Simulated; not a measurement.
**Hybrid functionals on random alloy of the polar orthorhombic (Pca2_1) HfO2-TiO2 line, x = 0.0625 (96 atoms)**

Aim: see how levels and forces of random alloy of the polar orthorhombic (Pca2_1) HfO2-TiO2 line, x = 0.0625 (96 atoms) change from semilocal to hybrid functionals, and at what cost.

Main program and level: unnamed code; Kohn-Sham DFT, PBE, PAW (set soft_2), plane waves.

### Step 1. The structure

The cell holds 96 atoms: 30 Hf, 64 O and 2 Ti. Its edges and angles: a = 10.507 Å, b = 10.068 Å, c = 10.128 Å, α = 90.0°, β = 90.0°, γ = 90.0°. It derives from HfO2 (polar orthorhombic (Pca2_1) HfO2-TiO2) and TiO2, repeated 2×2×2. Polar orthorhombic (Pca2_1) HfO2-TiO2: 96 atoms, 2 of 32 Hf sites given to Ti at random, cell and internal coordinates interpolated linearly between the end members (Vegard's rule); not relaxed, displaced by a Gaussian of 0.02 Å. Lattice constants are starting values near those of PBE.

Limits known from the start: The host structure and its lattice constant were typed by rule, without a check against the phase diagram. Sampling is at Γ alone, for a cell whose shortest periodic width is 10 Å. The levels lack spin–orbit coupling, which is large for the heavy elements here.

### Step 2. Plane-wave single point

This run is the reference for what follows, at a cutoff of 420 eV.

Input file input.yaml:

```yaml
crystal:
  lattice:
    - [10.5068, 0.0, 0.0]
    - [0.0, 10.06819, 0.0]
    - [0.0, 0.0, 10.128]
  atoms:
    - { symbol: Hf, position: [0.01859, 0.13128, 0.12896] }
    - { symbol: Hf, position: [0.48246, 0.36922, 0.37546] }
    - { symbol: Hf, position: [0.26882, 0.36599, 0.13063] }
    - { symbol: Hf, position: [0.23403, 0.1354, 0.37593] }
    - { symbol: O, position: [0.17939, 0.03024, 0.05524] }
    - { symbol: O, position: [0.31791, 0.46866, 0.30127] }
    - { symbol: O, position: [0.43008, 0.47016, 0.05083] }
    - { symbol: O, position: [0.07218, 0.03279, 0.30399] }
    - { symbol: O, position: [0.36521, 0.23064, 0.00426] }
    - { symbol: O, position: [0.13472, 0.26747, 0.25555] }
    - { symbol: O, position: [0.11218, 0.26721, 0.00314] }
    - { symbol: O, position: [0.38489, 0.23067, 0.25447] }
    - { symbol: Ti, position: [0.01337, 0.13297, 0.63328] }
    - { symbol: Hf, position: [0.48591, 0.36712, 0.87825] }
    - { symbol: Hf, position: [0.26408, 0.37086, 0.6301] }
    - { symbol: Hf, position: [0.23329, 0.13288, 0.88415] }
    - { symbol: O, position: [0.18023, 0.03223, 0.55359] }
    - { symbol: O, position: [0.31933, 0.46673, 0.80231] }
    - { symbol: O, position: [0.4296, 0.47017, 0.55466] }
    - { symbol: O, position: [0.07177, 0.03157, 0.80475] }
    - { symbol: O, position: [0.36206, 0.23449, 0.50551] }
    - { symbol: O, position: [0.13593, 0.26897, 0.75435] }
    - { symbol: O, position: [0.11565, 0.27102, 0.50882] }
    - { symbol: O, position: [0.38384, 0.22913, 0.7535] }
    - { symbol: Hf, position: [0.0158, 0.63424, 0.13062] }
    - { symbol: Hf, position: [0.48065, 0.86689, 0.38164] }
    - { symbol: Hf, position: [0.26594, 0.86901, 0.12956] }
    - { symbol: Hf, position: [0.23412, 0.63287, 0.38081] }
    - { symbol: O, position: [0.18038, 0.53124, 0.05168] }
    - { symbol: O, position: [0.32072, 0.96924, 0.30523] }
    - { symbol: O, position: [0.43228, 0.96937, 0.05226] }
    - { symbol: O, position: [0.06878, 0.53184, 0.30315] }
    - { symbol: O, position: [0.36285, 0.73209, 0.00328] }
    - { symbol: O, position: [0.13783, 0.76711, 0.25692] }
    - { symbol: O, position: [0.11427, 0.76918, 0.00234] }
    - { symbol: O, position: [0.38682, 0.73347, 0.25262] }
    - { symbol: Hf, position: [0.01499, 0.63256, 0.62729] }
    - { symbol: Hf, position: [0.4851, 0.86918, 0.8783] }
    - { symbol: Hf, position: [0.26617, 0.86489, 0.62992] }
    - { symbol: Hf, position: [0.23142, 0.63473, 0.88081] }
    - { symbol: O, position: [0.17995, 0.52946, 0.55552] }
    - { symbol: O, position: [0.32374, 0.96531, 0.80544] }
    - { symbol: O, position: [0.4331, 0.96967, 0.55063] }
    - { symbol: O, position: [0.07164, 0.53064, 0.80181] }
    - { symbol: O, position: [0.36116, 0.73309, 0.50607] }
    - { symbol: O, position: [0.13531, 0.76903, 0.75224] }
    - { symbol: O, position: [0.11503, 0.76809, 0.50413] }
    - { symbol: O, position: [0.38631, 0.73373, 0.75598] }
    - { symbol: Hf, position: [0.51651, 0.13277, 0.13015] }
    - { symbol: Hf, position: [0.98568, 0.36796, 0.38135] }
    - { symbol: Hf, position: [0.76491, 0.36266, 0.13205] }
    - { symbol: Hf, position: [0.73866, 0.13338, 0.3798] }
    - { symbol: O, position: [0.67974, 0.03076, 0.05303] }
    - { symbol: O, position: [0.81786, 0.46797, 0.30103] }
    - { symbol: O, position: [0.93047, 0.46841, 0.05398] }
    - { symbol: O, position: [0.56967, 0.03296, 0.30342] }
    - { symbol: O, position: [0.86767, 0.22823, 0.00322] }
    - { symbol: O, position: [0.63822, 0.27302, 0.25401] }
    - { symbol: O, position: [0.61358, 0.26755, 0.00713] }
    - { symbol: O, position: [0.88595, 0.23335, 0.25387] }
    - { symbol: Hf, position: [0.51308, 0.13312, 0.63099] }
    - { symbol: Hf, position: [0.98696, 0.36728, 0.87878] }
    - { symbol: Hf, position: [0.76657, 0.36798, 0.63055] }
    - { symbol: Hf, position: [0.73436, 0.1348, 0.88073] }
    - { symbol: O, position: [0.68363, 0.03321, 0.5543] }
    - { symbol: O, position: [0.8169, 0.4702, 0.80383] }
    - { symbol: O, position: [0.93154, 0.47107, 0.55221] }
    - { symbol: O, position: [0.57157, 0.02988, 0.80686] }
    - { symbol: O, position: [0.86096, 0.2285, 0.50124] }
    - { symbol: O, position: [0.6348, 0.26578, 0.75836] }
    - { symbol: O, position: [0.61288, 0.26533, 0.5067] }
    - { symbol: O, position: [0.88538, 0.22954, 0.75623] }
    - { symbol: Hf, position: [0.51669, 0.63164, 0.13278] }
    - { symbol: Hf, position: [0.98475, 0.87071, 0.38099] }
    - { symbol: Hf, position: [0.76847, 0.86772, 0.12759] }
    - { symbol: Hf, position: [0.73916, 0.63142, 0.37961] }
    - { symbol: O, position: [0.67867, 0.5306, 0.05348] }
    - { symbol: O, position: [0.82038, 0.97031, 0.30654] }
    [... 12 atom lines left out ...]
    - { symbol: O, position: [0.93159, 0.97207, 0.5545] }
    - { symbol: O, position: [0.57168, 0.52926, 0.80129] }
    - { symbol: O, position: [0.86076, 0.73445, 0.504] }
    - { symbol: O, position: [0.63916, 0.76645, 0.75364] }
    - { symbol: O, position: [0.61368, 0.76983, 0.50462] }
    - { symbol: O, position: [0.8869, 0.73203, 0.75485] }
kpoints:
  mp_grid: { grid: [1, 1, 1] }
hamiltonian:
  xc: pbe
scf:
  occupations: { method: fixed }
output:
  forces: true
  stress: true
  populations: true
  dos:
    method: { smearing: { sigma: 0.08 } }
    de: 0.1
    projected: { site_lists: { Hf: [Hf], O: [O], Ti: [Ti] } }
  eigenvalues: true
  write_density: true
  write_potential: true
  volumetric_format: npy
```

Started as:

```
> dft run input.yaml --threads 4 --pin off --max-ram 8192MiB --backend cpu --events-out ev --progress --plain --runs-dir out
```

Numbers of over 12 decimals in the logs are rounded to 6 here.

The log of the run:

```text
Engine: dft, x86_64-unknown-linux-gnu
Pseudopotentials: kind: paw
Pseudopotential: Hf, paw, valence charge 26, recommended cutoff 420 eV (normal), Hf.paw
Pseudopotential: O, paw, valence charge 6, recommended cutoff 420 eV (normal), O.paw
Pseudopotential: Ti, paw, valence charge 12, recommended cutoff 420 eV (normal), Ti.paw
[... 5 lines on functional and potentials left out ...]
Crystal: 96 atoms, lattice volume = 1071.385 Å³
Basis set: ecut = 420 eV, 20955 PW (Γ), exchange–correlation on 144×144×144 points (8 copies of the dense FFT grid, shifted against one another)
Bands: 713, of which v1, the nominal top of the filled ones, is band 594 counted from 1 (593 counted from 0)
Symmetry: 1 space group operations
Space group: P1 (ITA 1), of the structure as read, at distance tolerance 1.0e-4 Å
k-points: 1
[... 7 lines on functional and potentials left out ...]
Initial density: superposition of atomic densities (neutral atoms: chi_scale 0, normalization atom), corrected by the library's trained network
Initial wavefunctions: pseudopotential atomic-orbital guess
Functional: x = pbe(κ = 0.804, μ = 0.219515), c = pbe(β = 0.066725)
SCF iter   1: F=—  HF=-513122.031814 eV  |F-HF|=—  |Δ(HF+E_count)|=         —  Δρ=5.73e-3  dr2=7.15e-1  ethr=1.77e-3  ⟨swp⟩=4.0  Hψ=1938  notcnv=0  defer=113
preconditioner: auto → Resta (q_TF=auto, 2.776 Å⁻¹)  ε∞=5.6  [insulator: Δε(μ)=2.589 eV  Ē_g=17.824 eV  n_scr=396 (ndim 8)  ℏωp=38.0 eV  f_vac=0.043  ε∞_Penn≈5.6]
SCF iter   2: F=—  HF=-513121.940510 eV  |F-HF|=—  |Δ(HF+E_count)|=   9.13e-2  Δρ=3.21e-3  dr2=1.06e-1  ethr=6.02e-5  ⟨swp⟩=3.0  Hψ=1392  notcnv=0  defer=117
SCF iter   3: F=—  HF=-513121.929382 eV  |F-HF|=—  |Δ(HF+E_count)|=   1.11e-2  Δρ=1.66e-3  dr2=3.94e-2  ethr=8.96e-6  ⟨swp⟩=3.0  Hψ=1170  notcnv=0  defer=117
SCF iter   4: F=—  HF=-513121.926090 eV  |F-HF|=—  |Δ(HF+E_count)|=   3.29e-3  Δρ=7.86e-4  dr2=1.11e-2  ethr=3.32e-6  ⟨swp⟩=2.0  Hψ=1033  notcnv=0  defer=117
SCF iter   5: F=—  HF=-513121.924552 eV  |F-HF|=—  |Δ(HF+E_count)|=   1.54e-3  Δρ=2.49e-4  dr2=9.58e-4  ethr=9.37e-7  ⟨swp⟩=2.0  Hψ=1164  notcnv=0  defer=117
SCF iter   6: F=—  HF=-513121.924408 eV  |F-HF|=—  |Δ(HF+E_count)|=   1.44e-4  Δρ=1.26e-4  dr2=1.65e-4  ethr=8.07e-8  ⟨swp⟩=2.0  Hψ=1044  notcnv=0  defer=113
SCF iter   7: F=—  HF=-513121.924517 eV  |F-HF|=—  |Δ(HF+E_count)|=   1.10e-4  Δρ=4.87e-5  dr2=2.52e-5  ethr=1.39e-8  ⟨swp⟩=2.0  Hψ=1164  notcnv=0  defer=113
SCF iter   8: F=—  HF=-513121.926062 eV  |F-HF|=—  |Δ(HF+E_count)|=   1.55e-3  Δρ=2.14e-5  dr2=4.87e-6  ethr=2.12e-9  ⟨swp⟩=2.0  Hψ=1277  notcnv=0  defer=113
SCF iter   9: F=—  HF=-513121.926064 eV  |F-HF|=—  |Δ(HF+E_count)|=   1.90e-6  Δρ=1.27e-5  dr2=1.99e-6  ethr=4.10e-10  ⟨swp⟩=2.0  Hψ=1178  notcnv=0  defer=113
SCF iter  10: F=—  HF=-513121.926064 eV  |F-HF|=—  |Δ(HF+E_count)|=   1.26e-7  Δρ=5.38e-6  dr2=3.62e-7  ethr=1.67e-10  ⟨swp⟩=2.0  Hψ=1164  notcnv=0  defer=113
SCF iter  11: F=-513121.926064 eV  HF=-513121.926064 eV  |F-HF|=1.47e-8  |Δ(HF+E_count)|=   5.65e-8  Δρ=1.99e-6  dr2=3.93e-8  ethr=8.42e-12  ⟨swp⟩=17.0  Hψ=5856  notcnv=0
SCF 1 converged in 11 iterations: F = -513121.926064 eV  dr2 = 3.93e-8
  greatest PAW one-centre occupation: 0.999 electrons in one spin orbital (limit 2), on the Ti atom at site 85 (counted from 0), in its partial waves of l = 0
SCF converged after 11 iterations
Free energy (F): -513121.926064 eV
Harris-Foulkes:  -513121.926064 eV  (|F-HF|=1.47e-8)
Internal energy: -513121.926064 eV  (E = F + TS)
E sigma→0 (E₀):  -513121.926064 eV
Fermi energy:    14.582489 eV
--- Per-component energies (eV) ---
  E_band       = 309.124652
  E_kinetic    = 24422.796427
  E_local      = -183266.073238  (includes V_loc(G=0)·N_el)
  E_nonlocal   = -34206.583778
  E_hartree    = 83755.309052
  E_xc         = -13931.146922
  E_vxc        = -14274.581183  (∫ρ·V_xc dr)
  E_paw        = -220028.801858  (= ΣΔE_a)
  E_vpaw       = 40122.815361  (= ΣTr[D̂ρ^β])
  E_aug_tail   = 0.158811  (compensation charges beyond the density's cutoff)
  E_ewald      = -169867.584557
  E_smearing   = -0.000000  (= −TS)
  E_closure    = -0.000000  (closes the sum)
  Σ components = -513121.926064   (vs F -513121.926064, Δ=0.00e0)
--- Forces (eV/Å), atoms counted from 1 ---
  atom   1  Hf    -0.84618175     0.46392086    -0.09398009
  atom   2  Hf     0.47623234    -0.87315926     1.44507493
  atom   3  Hf    -0.41914918     0.54296723    -0.88788815
  atom   4  Hf     0.27661051    -0.24005560     1.51300110
  atom   5  O      0.02784597     0.42725755     0.04776472
  atom   6  O      0.05565585    -0.02602007     0.20565931
  atom   7  O     -0.17329054    -0.46936129     0.31062813
  atom   8  O     -0.38302186    -0.22938252    -0.17431901
  atom   9  O     -0.16158510     0.13486739     0.28588805
  atom  10  O      0.09948181     0.36301463    -0.33602399
  atom  11  O      0.60687252    -0.15457985     0.48049600
  atom  12  O     -0.02973609     0.18052587    -0.14738099
  atom  13  Ti     0.68496199    -0.60234390    -0.44072542
  atom  14  Hf    -0.33907094     0.00317216    -0.20810541
[...]
atom  95  O     -0.32103561    -0.20374431     0.23716110
  atom  96  O      0.61387055     0.66391555     0.59923491
  max |Σ_I F_I| component: 7.02e-5 eV/Å
--- Stress (GPa, compression-positive) ---
        4.200847       0.201638       0.104047
        0.201638       4.128513       0.256795
        0.104047       0.256795       4.553205
  P = ⅓ Tr σ = 4.2942 GPa (42.942 kbar)
--- Band table (eV) ---
  k-point 0: bands = ["-46.1398", "-46.1310", "-46.1296", "-46.1130", [... 697 levels ...], "22.6050", "22.6616", "22.7177", "22.8205", "22.8424", "22.8706", "22.9276", "22.9565", "22.9973", "23.0269", "23.0888", "23.1432"]
--- Löwdin populations: 96 sites ---
  site symbol       q [e]
     0     Hf     24.5645
     1     Hf     24.5678
     2     Hf     24.5645
[...]
95      O      6.6712
  spilling = 0.002522 (of n_electrons = 1188.000000)
```

The job ended after 30 s (4 threads of AMD EPYC 9B45 (Zen 5), shared host; peak memory 2.2 GiB; 77 s of CPU time).

Reading the cycles: dr2 is the Hartree energy of the density residual (eV), the measure of convergence; HF is the Harris–Foulkes estimate of the energy, which meets the free energy F at convergence.

The run gave:

```
free energy                                      : -513121.9261 eV
free energy per atom                             : -5345.0201 eV/atom
SCF cycles                                       : 11
pressure                                         : 4.294 GPa
r.m.s. force component                           : 0.5148 eV/Å
longest force                                    : 2.012 eV/Å
Fermi energy                                     : 14.58 eV
gap (highest filled to lowest empty level) : 2.14 eV
spilling of the projection                       : 0.002522
```

The r.m.s. force component of 0.51 eV/Å and the pressure of 4.3 GPa set the scale for the differences below.

(Continued in part 2 of 3.)

[Logs are printed without paths, hosts, clocks, repeated set-up lines and the standing remarks that a program may print on its own settings, such as how far it seeks lower states.]

[Hosts, paths, dates, database ids (printed as entryN), source tags and the programs' standing remarks are cut or masked in the printed files.]
